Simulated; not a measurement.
# Scatterers in a linear Ti chain, part 5 of 7

Aim: how strongly do single defects scatter electrons in this chain?

DFT PBEsol, plane waves, PAW; relaxation of a chain's period (the session's first sound run).

So far, conductance of the junction (G₀): step 5 (transmission between the leads, 14 atoms, cutoff 420 eV …) 0.679.

### 8. Transmission between the leads, 13 atoms, cutoff 420 eV, PAW set soft 2

This step: DFT PBEsol, plane waves, PAW; transmission of a junction in a chain.

The transmission is computed for this geometry in the same way.

Input file input.yaml:

```yaml
crystal:
  lattice:
    - [7.5, 0.0, 0.0]
    - [0.0, 7.5, 0.0]
    - [0.0, 0.0, 31.0240591218]
  atoms:
    - { symbol: Ti, position: [0.5, 0.5, 0.0], spin: 1.91 }
    - { symbol: Ti, position: [0.5, 0.5, 0.083333333], spin: 1.91 }
    - { symbol: Ti, position: [0.5, 0.5, 0.166666667], spin: 1.91 }
    - { symbol: Ti, position: [0.5, 0.5, 0.25], spin: 1.91 }
    - { symbol: Ti, position: [0.5, 0.3874306222, 0.424064312], spin: 0.27 }
    - { symbol: Ti, position: [0.5, 0.6430432034, 0.4286336345], spin: 0.29 }
    - { symbol: Ti, position: [0.5, 0.4146393028, 0.5] }
    - { symbol: Ti, position: [0.5, 0.6430432034, 0.5713663655], spin: 0.29 }
    - { symbol: Ti, position: [0.5, 0.3874306222, 0.575935688], spin: 0.27 }
    - { symbol: Ti, position: [0.5, 0.5, 0.75], spin: 1.91 }
    - { symbol: Ti, position: [0.5, 0.5, 0.833333333], spin: 1.91 }
    - { symbol: Ti, position: [0.5, 0.5, 0.916666667], spin: 1.91 }
    - { symbol: S, position: [0.5, 0.722994316, 0.5] }
magnetization:
  spin_polarized: true
kpoints:
  mp_grid: { grid: [1, 1, 4] }
scf:
  occupations: { method: fermi_dirac, width: 0.05 }
hamiltonian:
  xc: pbesol
output:
  transmission:
    e_range: [-2, 2]
    de: 0.035
    kmesh: [1, 1]
    reduced_basis: true
    leads: [[11, 0]]
  dos: { projected: true, e_range: [-4, 3] }
  write_potential: true
  write_density: true
  volumetric_format: npy
```

Launch:

```
> dft run input.yaml --threads 4 --pin off --max-ram 8192MiB --backend cpu --events-out ev --progress --plain --runs-dir out
```

Numbers of over 12 decimals in the logs are rounded to 6 here.

The program printed:

```text
Engine: dft, x86_64-unknown-linux-gnu
Pseudopotentials: kind: paw
Pseudopotential: Ti, paw, valence charge 12, recommended cutoff 420 eV (normal), Ti.paw
Pseudopotential: S, paw, valence charge 6, recommended cutoff 420 eV (normal), S.paw
Functional definition: PBEsol
  exchange = pbesol_x
  correlation = pbesol_c
Crystal: 13 atoms, lattice volume = 1745.103 Å³
Basis set: ecut = 420 eV, 34151 PW (Γ)
Bands: 99, of which v1, the nominal top of the filled ones, is band 75 counted from 1 (74 counted from 0)
Symmetry: 4 space group operations
Space group: Pmm2 (ITA 25), of the structure as read, at distance tolerance 1.2e-4 Å
Magnetic group: BNS 25.57 (UNI 155), of the structure as read, at distance tolerance 1.2e-4 Å
k-points: 3 of 4
Non-local potential: Ti, projectors of the file, l = 0: 3, l = 1: 2, l = 2: 3, l = 3: 1
Non-local potential: S, projectors of the file, l = 0: 2, l = 1: 2, l = 2: 2
PAW form: soft (Blöchl's): semilocal exchange-correlation on the pseudo side does not see the compensation charge
PAW frozen core: Ti, regenerated for the run's functional, and the local potential with it (the file was generated under x = pbe(κ = 0.804, μ = 0.219515), c = pbe(β = 0.066725))
PAW frozen core: S, regenerated for the run's functional, and the local potential with it (the file was generated under x = pbe(κ = 0.804, μ = 0.219515), c = pbe(β = 0.066725))
PAW one-centre angular grid: Ti, 590 points (default); XC on 64 Gauss nodes
PAW one-centre angular grid: S, 110 points (default); XC on 64 Gauss nodes
Starting moments: Σ|m| = 14.49 μB on 11 of 13 sites
Initial wavefunctions: pseudopotential atomic-orbital guess
Functional: x = pbesol(κ = 0.804, μ = 0.123457), c = pbesol(β = 0.046)
SCF iter   1: F=—  HF=-30528.025711 eV  |F-HF|=—  |Δ(HF+E_count)|=         —  Δρ=2.84e-2 (↑2.84e-2 ↓2.76e-2)  dr2=2.59e2  dr2_m=1.38e0  M=16.768 μB ∫|m|=18.090 μB  β_m=0.30  ethr=3.10e-3  ⟨swp⟩=8.5  Hψ=2470  notcnv=0
Mixer restart at iter 1: flushing history
preconditioner: auto → none  [metal: Δε(μ)=0.036 eV  Ē_g=2.743 eV  σ=0.050 eV  W_gap=0.17  n_scr=156 (ndim 8)  ℏωp=6.4 eV  f_vac=0.547  D(μ)=35.65/eV (n_scr^D=222)  sad-step TF]
SCF iter   2: F=—  HF=-30527.749948 eV  |F-HF|=—  |Δ(HF+E_count)|=   2.76e-1  Δρ=2.41e-2 (↑2.41e-2 ↓2.24e-2)  dr2=6.83e1  dr2_m=1.45e0  M=16.289 μB ∫|m|=16.510 μB  β_m=0.21  ethr=3.10e-3  ⟨swp⟩=5.7  Hψ=1713  notcnv=0  defer=6
SCF iter   3: F=—  HF=-30528.493757 eV  |F-HF|=—  |Δ(HF+E_count)|=   7.44e-1  Δρ=1.46e-2 (↑1.45e-2 ↓1.46e-2)  dr2=3.27e1  dr2_m=1.14e0  M=16.515 μB ∫|m|=16.595 μB  β_m=0.29  ethr=3.10e-3  ⟨swp⟩=5.5  Hψ=1557  notcnv=0  defer=12
[...]
an SCF along what the orbitals of the run's state read of its open shells (or to have them read: on a GPU, or by another smearing), with 2 of the crystal's symmetry operations given up, reached no lower state that the run goes on to. This is no proof of a minimum
at 7 of the mixer's solves, the last at iteration 44, it left a direction of its history that read negative out of its fit and stepped the other way along it
WARN: The input density's exchange-correlation potential varies sharply where the density is thin. Do not read a vacuum level from v_tot or v_xc, or from such a field of the output density. On a cell that repeats whose density bears no net charge and no dipole along the vacuum's axis use v_es (v_loc + v_h of the components); under efield.dipole_correction with no amplitude use v_es + v_field, which holds any external [...]
SCF converged after 65 iterations
Magnetization: 15.4727 μB (82.7363 up, 67.2637 down)
Absolute magnetization: 19.8309 μB (∫|ρ↑−ρ↓|, with the PAW one-centre terms)
Spin contamination: 1.8909 ħ² per cell (⟨S²⟩ above its minimum at these occupations)
Per-site moments (μB) at R_I (Å): [(-1.365680, 1.066452), (1.309874, 1.066452), (1.824692, 1.066452), (1.911470, 1.066452), (0.272122, 0.792960), (0.295944, 0.792960), (-0.019094, 0.953973), (0.295944, 0.792960), (0.272122, 0.792960), (1.911470, 1.066452), (1.824692, 1.066452), (1.309874, 1.066452), (-0.013973, 0.946208)]
Free energy (F): -30530.699444 eV
Harris-Foulkes:  -30530.699444 eV  (|F-HF|=1.59e-8)
Internal energy: -30530.511321 eV  (E = F + TS)
E sigma→0 (E₀):  -30530.605383 eV
Entropy (-TS):   -0.188123 eV (-14.471 meV/atom)
Fermi energy:    -1.281062 eV
--- Per-component energies (eV) ---
  E_band       = -3995.545541
  E_kinetic    = 3380.811997
  E_local      = -33048.997299  (includes V_loc(G=0)·N_el)
  E_nonlocal   = 209.994744
  E_hartree    = 14532.113837
  E_xc         = -1217.063762
  E_vxc        = -1492.970577  (∫ρ·V_xc dr)
  E_paw        = -12891.609626  (= ΣΔE_a)
  E_vpaw       = -2108.615147  (= ΣTr[D̂ρ^β])
  E_aug_tail   = 0.001394  (compensation charges beyond the density's cutoff)
  E_ewald      = -1497.497167
  E_core_change = 1.734561  (= ΣΔE_core)
  E_smearing   = -0.188123  (= −TS)
  E_closure    = 0.000000  (closes the sum)
  Σ components = -30530.699444   (vs F -30530.699444, Δ=0.00e0)
--- Band table (eV; the first three rows and the last of 6) ---
  k-point 0 ↑: bands = [... 71 lower, -1.7322, -1.7301, -1.5940, -1.5925, -1.5808, -1.5737, -1.5619, -1.4932, ... 20 higher]
  k-point 1 ↑: bands = [... 71 lower, -1.7323, -1.7307, -1.5940, -1.5922, -1.5786, -1.5739, -1.5619, -1.4811, ... 20 higher]
  k-point 2 ↑: bands = [... 71 lower, -1.7323, -1.7313, -1.5939, -1.5920, -1.5770, -1.5742, -1.5618, -1.4811, ... 20 higher]
  k-point 2 ↓: bands = [... 71 lower, -0.8011, -0.7817, -0.7803, -0.7423, -0.7085, -0.5823, -0.5226, -0.5213, ... 20 higher]
Error: transmission: no period of the lead [11, 0] can be cut out: its layers do not repeat over as many steps as clear the projector spheres, an atom at its sites or at a plane toward a junction has no like one a step on, or the cell holds no second period. Name sites farther from the lead's end, or add layers. The run can end with other places, moments or Hubbard potentials than the input shows: name the leads of that state
```

It took 6 min on 4 threads of AMD EPYC 9R45, shared host; peak memory 4.2 GiB.

The run ended with an error.

The program's message: “Error: transmission: no period of the lead [11, 0] can be cut out: its layers do not repeat over as many steps as clear the projector spheres, an atom at its sites or at a plane toward a junction has …”

### 9. Relaxing the junction, 12 atoms, cutoff 500 eV, PAW set dft+soft 2

This step: DFT PBEsol, plane waves, PAW; relaxation of a junction in a chain, ends held.

System of this step: linear Ti chain, two Ti replaced by Tc, 2 periods apart. The cell holds 12 atoms: 10 Ti and 2 Tc. Its edges and angles: a = 7.500 Å, b = 7.500 Å, c = 30.556 Å, α = 90.0°, β = 90.0°, γ = 90.0°. Regions: held atoms, 8 atoms (8 Ti); free atoms, 4 atoms (2 Ti and 2 Tc). Vacuum lies along a and b. The structure's axis is c.

4 atoms at the defect are free to relax, while 8 stay where the perfect chain has them, so that the ends still repeat as a lead.

Input file input.yaml:

```yaml
crystal:
  lattice:
    - [7.5, 0.0, 0.0]
    - [0.0, 7.5, 0.0]
    - [0.0, 0.0, 30.5560591218]
  atoms:
    - { symbol: Ti, position: [0.5, 0.5, 0.0], spin: 1.91 }
    - { symbol: Ti, position: [0.5, 0.5, 0.084609676], spin: 1.91 }
    - { symbol: Ti, position: [0.5, 0.5, 0.169219352], spin: 1.91 }
    - { symbol: Ti, position: [0.5, 0.5, 0.253829028], spin: 1.91 }
    - { symbol: Ti, position: [0.5, 0.5, 0.338438704], spin: 1.91 }
    - { symbol: Tc, position: [0.5, 0.5, 0.419219352], spin: 2.0 }
    - { symbol: Ti, position: [0.5, 0.5, 0.5], spin: 1.91 }
    - { symbol: Tc, position: [0.5, 0.5, 0.580780648], spin: 2.0 }
    - { symbol: Ti, position: [0.5, 0.5, 0.661561296], spin: 1.91 }
    - { symbol: Ti, position: [0.5, 0.5, 0.746170972], spin: 1.91 }
    - { symbol: Ti, position: [0.5, 0.5, 0.830780648], spin: 1.91 }
    - { symbol: Ti, position: [0.5, 0.5, 0.915390324], spin: 1.91 }
magnetization:
  spin_polarized: true
kpoints:
  mp_grid: { grid: [1, 1, 2] }
scf:
  occupations: { method: fermi_dirac, width: 0.05 }
hamiltonian:
  xc: pbesol
relax:
  constraints: [{ sites: [0, 1, 2, 3, 8, 9, 10, 11] }]
  f_tol: 0.03
  max_steps: 40
```

The program printed:

```text
Warning: crystal.symmetry: narrowed to the stabiliser of the relax constraints — unitary ops 16 → 8; lowered at sites 4, 8 (the operations that carried what is held of a site onto what its image site leaves free; the constrained walk keeps no symmetry that its constraints do not admit)
[...]
Crystal: 12 atoms, lattice volume = 1718.778 Å³
Basis set: ecut = 500 eV, 43743 PW (Γ), exchange–correlation on 120×120×450 points (8 copies of the dense FFT grid, shifted against one another)
Bands: 104, of which v1, the nominal top of the filled ones, is band 75 counted from 1 (74 counted from 0)
Symmetry: 8 space group operations
k-points: 2
[...]
Starting moments: Σ|m| = 23.1 μB on 12 of 12 sites
[...]
SCF iter   1: F=—  HF=-35359.372225 eV  |F-HF|=—  |Δ(HF+E_count)|=         —  Δρ=1.82e-2 (↑1.30e-2 ↓1.82e-2)  dr2=5.88e1  dr2_m=8.11e-1  M=23.150 μB ∫|m|=23.159 μB  β_m=0.30  ethr=3.10e-3  ⟨swp⟩=8.0  Hψ=1550  notcnv=0
[...]
SCF iter  26: F=-35366.290209 eV  HF=-35366.290225 eV  |F-HF|=1.55e-5  |Δ(HF+E_count)|=   3.08e-6  Δρ=1.80e-5 (↑1.80e-5 ↓2.53e-6)  dr2=1.70e-5  dr2_m=1.35e-6  M=22.194 μB ∫|m|=33.295 μB  ethr=4.47e-9  ⟨swp⟩=2.8  Hψ=1345  notcnv=0
SCF 1 converged in 26 iterations: F = -35366.290209 eV  dr2 = 1.70e-5
[...]
relax step   1: F+E_penalty+E_count = -35366.29020950 eV  Δ(F+E_penalty+E_count) = +0.000e0 eV  max|allowed force component| = 1.659e0 eV/Å  Δτ_max = 0.0000 Å  (26 SCF iters, dr2 threshold 2.25e-5 eV, accepted)
[...]
SCF iter  13: F=-35366.608413 eV  HF=-35366.608416 eV  |F-HF|=2.67e-6  |Δ(HF+E_count)|=   7.13e-5  Δρ=3.07e-5 (↑3.07e-5 ↓1.23e-5)  dr2=4.07e-5  dr2_m=4.81e-6  M=22.117 μB ∫|m|=32.575 μB  ethr=3.50e-8  ⟨swp⟩=2.8  Hψ=1235  notcnv=0
[...]
SCF 2 converged in 13 iterations: F = -35366.608413 eV  dr2 = 4.07e-5
[...]
relax step   2: F+E_penalty+E_count = -35366.60841286 eV  Δ(F+E_penalty+E_count) = -3.182e-1 eV  max|allowed force component| = 1.970e0 eV/Å  Δτ_max = 0.1978 Å  (13 SCF iters, dr2 threshold 1.00e-4 eV, accepted)
[...]
SCF iter  13: F=-35366.981344 eV  HF=-35366.981357 eV  |F-HF|=1.26e-5  |Δ(HF+E_count)|=   9.09e-5  Δρ=3.46e-5 (↑3.46e-5 ↓1.07e-5)  dr2=5.36e-5  dr2_m=5.47e-6  M=22.067 μB ∫|m|=31.698 μB  ethr=5.44e-8  ⟨swp⟩=2.8  Hψ=1157  notcnv=0
[...]
SCF 3 converged in 13 iterations: F = -35366.981344 eV  dr2 = 5.36e-5
relax step   3: F+E_penalty+E_count = -35366.98134431 eV  Δ(F+E_penalty+E_count) = -3.729e-1 eV  max|allowed force component| = 2.508e0 eV/Å  Δτ_max = 0.1948 Å  (13 SCF iters, dr2 threshold 1.00e-4 eV, accepted)
[... from here on, the SCF cycles and remarks between the steps are left out ...]
relax step   4: F+E_penalty+E_count = -35367.46370631 eV  Δ(F+E_penalty+E_count) = -4.824e-1 eV  max|allowed force component| = 3.070e0 eV/Å  Δτ_max = 0.1947 Å  (9 SCF iters, dr2 threshold 1.00e-4 eV, accepted)
relax step   5: F+E_penalty+E_count = -35368.09115446 eV  Δ(F+E_penalty+E_count) = -6.274e-1 eV  max|allowed force component| = 3.550e0 eV/Å  Δτ_max = 0.1991 Å  (9 SCF iters, dr2 threshold 1.00e-4 eV, accepted)
relax step   6: F+E_penalty+E_count = -35368.66982009 eV  Δ(F+E_penalty+E_count) = -5.787e-1 eV  max|allowed force component| = 2.335e0 eV/Å  Δτ_max = 0.1941 Å  (10 SCF iters, dr2 threshold 1.00e-4 eV, accepted)
relax step   7: F+E_penalty+E_count = -35369.06383162 eV  Δ(F+E_penalty+E_count) = -3.940e-1 eV  max|allowed force component| = 2.459e0 eV/Å  Δτ_max = 0.1949 Å  (14 SCF iters, dr2 threshold 1.00e-4 eV, accepted)
relax step   8: F+E_penalty+E_count = -35368.41849016 eV  Δ(F+E_penalty+E_count) = +6.453e-1 eV  max|allowed force component| = 1.119e1 eV/Å  Δτ_max = 0.1775 Å  (12 SCF iters, dr2 threshold 1.00e-4 eV, rejected (line search))
relax step   9: F+E_penalty+E_count = -35369.28604207 eV  Δ(F+E_penalty+E_count) = -2.222e-1 eV  max|allowed force component| = 1.834e0 eV/Å  Δτ_max = 0.0861 Å  (17 SCF iters, accepted)
relax step  10: F+E_penalty+E_count = -35369.38853299 eV  Δ(F+E_penalty+E_count) = -1.025e-1 eV  max|allowed force component| = 1.148e0 eV/Å  Δτ_max = 0.0974 Å  (10 SCF iters, dr2 threshold 1.00e-4 eV, accepted)
relax step  11: F+E_penalty+E_count = -35369.47917423 eV  Δ(F+E_penalty+E_count) = -9.064e-2 eV  max|allowed force component| = 8.862e-1 eV/Å  Δτ_max = 0.1462 Å  (11 SCF iters, dr2 threshold 1.00e-4 eV, accepted)
relax step  12: F+E_penalty+E_count = -35369.54498968 eV  Δ(F+E_penalty+E_count) = -6.582e-2 eV  max|allowed force component| = 7.062e-2 eV/Å  Δτ_max = 0.1539 Å  (11 SCF iters, dr2 threshold 1.00e-4 eV, accepted)
relax step  13: F+E_penalty+E_count = -35369.54981276 eV  Δ(F+E_penalty+E_count) = -4.823e-3 eV  max|allowed force component| = 1.978e-1 eV/Å  Δτ_max = 0.0622 Å  (17 SCF iters, accepted)
relax step  14: F+E_penalty+E_count = -35369.55035895 eV  Δ(F+E_penalty+E_count) = -5.462e-4 eV  max|allowed force component| = 3.408e-3 eV/Å  Δτ_max = 0.0043 Å  (11 SCF iters, dr2 threshold 2.45e-6 eV, accepted)
[...]
SCF iter   5: F=-35369.550359 eV  HF=-35369.550359 eV  |F-HF|=1.32e-8  |Δ(HF+E_count)|=   1.77e-9  Δρ=4.12e-7 (↑4.12e-7 ↓2.46e-7)  dr2=1.49e-8  dr2_m=9.53e-10  M=22.790 μB ∫|m|=25.209 μB  ethr=3.06e-11  ⟨swp⟩=2.0  Hψ=1159  notcnv=0
[...]
SCF 15 converged in 5 iterations: F = -35369.550359 eV  dr2 = 1.49e-8
relax step  15: F+E_penalty+E_count = -35369.55035919 eV  Δ(F+E_penalty+E_count) = -2.394e-7 eV  max|allowed force component| = 4.371e-3 eV/Å  Δτ_max = 0.0000 Å  (5 SCF iters, accepted)
SCF converged after 5 iterations
Magnetization: 22.7896 μB (86.3948 up, 63.6052 down)
Absolute magnetization: 25.2117 μB (∫|ρ↑−ρ↓|, with the PAW one-centre terms)
[...]
Per-site moments (μB) at R_I (Å): [(1.907874, 1.066452), (1.917083, 1.066452), (1.892539, 1.066452), (1.881960, 1.066452), (0.045863, 0.749414), (-0.271113, 0.749414), (0.069926, 0.755542), (-0.273011, 0.755542), (1.750695, 1.066452), (1.899391, 1.066452), (1.913811, 1.066452), (1.910392, 1.066452)]
Free energy (F): -35369.550359 eV
[...]
Internal energy: -35369.375546 eV  (E = F + TS)
E sigma→0 (E₀):  -35369.462953 eV
Entropy (-TS):   -0.174813 eV (-14.568 meV/atom)
Fermi energy:    -1.416709 eV
[...]
--- Forces (eV/Å), atoms counted from 1 ---
  atom   1  Ti     0.00000000     0.00000000    -0.16828445
  atom   2  Ti    -0.00000000     0.00000000    -0.15872671
  atom   3  Ti     0.00000000     0.00000000     0.98393438
  atom   4  Ti    -0.00000000     0.00000000    -0.57786110
  atom   5  Ti     0.00000000     0.00000000    -0.00202607
  atom   6  Tc     0.00000000     0.00000000     0.00165595
  atom   7  Ti     0.00000000     0.00000000    -0.00409330
  atom   8  Tc     0.00000000     0.00000000     0.00437130
  atom   9  Ti     0.00000000     0.00000000     0.53021630
  atom  10  Ti    -0.00000000     0.00000000    -0.93948736
  atom  11  Ti     0.00000000     0.00000000     0.17107461
  atom  12  Ti    -0.00000000     0.00000000     0.15929804
  max |Σ_I F_I| component: 7.16e-5 eV/Å
--- Relaxed structure (15 steps of the walk, 14 accepted, 0 SCFs on fresh bases) ---
  F+E_penalty+E_count = -35369.55035919 eV   max|allowed force component| = 4.371e-3 eV/Å
  atoms:
    - { symbol: Ti, position: [0.5, 0.5, 0.0] }
    - { symbol: Ti, position: [0.5, 0.5, 0.084609676] }
    - { symbol: Ti, position: [0.5, 0.5, 0.169219352] }
    - { symbol: Ti, position: [0.5, 0.5, 0.253829028] }
    - { symbol: Ti, position: [0.5, 0.5, 0.358341] }
    - { symbol: Tc, position: [0.5, 0.5, 0.417798] }
    - { symbol: Ti, position: [0.5, 0.5, 0.513153] }
    - { symbol: Tc, position: [0.5, 0.5, 0.573096] }
    - { symbol: Ti, position: [0.5, 0.5, 0.661561296] }
    - { symbol: Ti, position: [0.5, 0.5, 0.746170972] }
    - { symbol: Ti, position: [0.5, 0.5, 0.830780648] }
    - { symbol: Ti, position: [0.5, 0.5, 0.915390324] }
```

It took 2.1 min on 4 threads; peak memory 4.4 GiB.

Step by step:

| step | energy less that of the first step (eV) | largest force component (eV/Å) |
| --- | --- | --- |
| 1 | 0.0000 | 1.6587 |
| 2 | -0.3182 | 1.9703 |
| 3 | -0.6911 | 2.5075 |
| 4 | -1.1735 | 3.0701 |
| 5 | -1.8009 | 3.5497 |
| 6 | -2.3796 | 2.3349 |
| 7 | -2.7736 | 2.4588 |
| 8 | -2.1283 | 11.1871 |
| 9 | -2.9958 | 1.8343 |
| 10 | -3.0983 | 1.1485 |
| 11 | -3.1890 | 0.8862 |
| 12 | -3.2548 | 0.0706 |
| 13 | -3.2596 | 0.1978 |
| 14 | -3.2602 | 0.0034 |
| 15 | -3.2602 | 0.0044 |

Relaxation step 8 was tried and not accepted.

The atoms that moved most (Å):

| atom | dx | dy | dz | length |
| --- | --- | --- | --- | --- |
| Ti5 | 0.000 | 0.000 | 0.608 | 0.608 |
| Ti7 | 0.000 | 0.000 | 0.402 | 0.402 |
| Tc8 | 0.000 | 0.000 | -0.235 | 0.235 |
| Tc6 | 0.000 | 0.000 | -0.043 | 0.043 |

Numbers from this step:

- energy at zero smearing: -35369.4630 eV
- total moment: 22.79 μB
- absolute moment: 25.21 μB

Site moment by atom:

| atom | site moment (μB) |
| --- | --- |
| Ti1 | 1.91 |
| Ti2 | 1.92 |
| Ti3 | 1.89 |
| Ti4 | 1.88 |
| Ti5 | 0.05 |
| Tc6 | -0.27 |
| Ti7 | 0.07 |
| Tc8 | -0.27 |
| Ti9 | 1.75 |
| Ti10 | 1.90 |
| Ti11 | 1.91 |
| Ti12 | 1.91 |

The largest force component on a free atom ends at 0.004 eV/Å, under the limit of 0.03. The first Tc ends nearest to Ti at 1.82 Å and Ti at 2.91 Å; its sphere holds -0.27 μB. 1 atom of the wire itself, hydrogen apart, moved by over 0.45 Å, up to 0.61 Å.

(Continued in part 6 of 7.)

[Logs are printed without paths, hosts, clocks, repeated set-up lines and the standing remarks that a program may print on its own settings, such as how far it seeks lower states.]

[Hosts, paths, dates, database ids (printed as entryN), source tags and the programs' standing remarks are cut or masked in the printed files.]
